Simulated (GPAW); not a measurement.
Entries from a set of simulations; values are calculated unless marked as measured.

### WSi2P4 monolayer in an electric field

The cell holds 7 atoms: 4 P, 2 Si and 1 W. Its edges and angles: a = 3.464 Å, b = 3.464 Å, c = 23.465 Å, α = 90.0°, β = 90.0°, γ = 120.0°. Vacuum lies along c.

```xyz
7
Lattice="3.4639 0.0000 0.0000 -1.7319 2.9998 0.0000 0.0000 0.0000 23.4646" Properties=species:S:1:pos:R:3
P     0.0000    0.0000    7.0000
Si    0.0000    1.9999    8.0361
P     0.0000    1.9999   10.3012
W     0.0000    0.0000   11.7323
P     0.0000    1.9999   13.1634
Si    0.0000    1.9999   15.4286
P     0.0000    0.0000   16.4646
```

| Item | Value |
| --- | --- |
| method | GPAW, PAW setups; slab in vacuum (and 2 further levels or steps) |
| program | GPAW 26.7.0 |
| settings of one run | mode pw, cutoff 400 eV, PBE, k mesh (9, 9), fermi-dirac smearing, smearing width 0.05 eV, nbands 200, dipole on, probe 4.8 Å, vac 7 Å |
| cost | 10 runs, 44 min in all on 1 thread of Arm Neoverse V1, shared host (the runs of this entry) |
| notes | The layer’s cell and atoms come from the relaxation; spin-orbit coupling and temperature are left out. |
| work function, upper and lower face (Fermi level placed in the gap by the smearing) | 4.820 and 4.830 eV |
| ionisation energy from the upper face (highest filled level on the mesh) | 5.25 eV |
| electron affinity from the upper face (lowest empty Kohn-Sham level on the mesh) | 4.39 eV |
| dipole along the normal | 6.3e-4 e Å |
| induced dipole per field | 0.648 e Å per V/Å |
| out-of-plane polarisability per area, α/(ε0 A) | 11.3 Å |

The field induces 0.648 e Å per V/Å, a polarisable thickness α/(ε0 A) of 11.3 Å beside 9.46 Å between the outermost nuclei. A perfect conductor would give the distance between its two image planes; a dielectric of thickness t gives t(1 - 1/ε). The levels nearest the Fermi level on the mesh lie 0.850 eV apart, so the slab is gapped there: the smearing puts the Fermi level inside the gap, and from either face the ionisation energy is the work function plus 0.43 eV. Both are Kohn-Sham levels on the mesh, and semilocal gaps are too small, so the affinity tends to come out too large and the ionisation energy too small.

[Logs are printed without paths, hosts, clocks, repeated set-up lines and the standing remarks that a program may print on its own settings, such as how far it seeks lower states.]

[Hosts, paths, dates, database ids (printed as entryN), source tags and the programs' standing remarks are cut or masked in the printed files.]
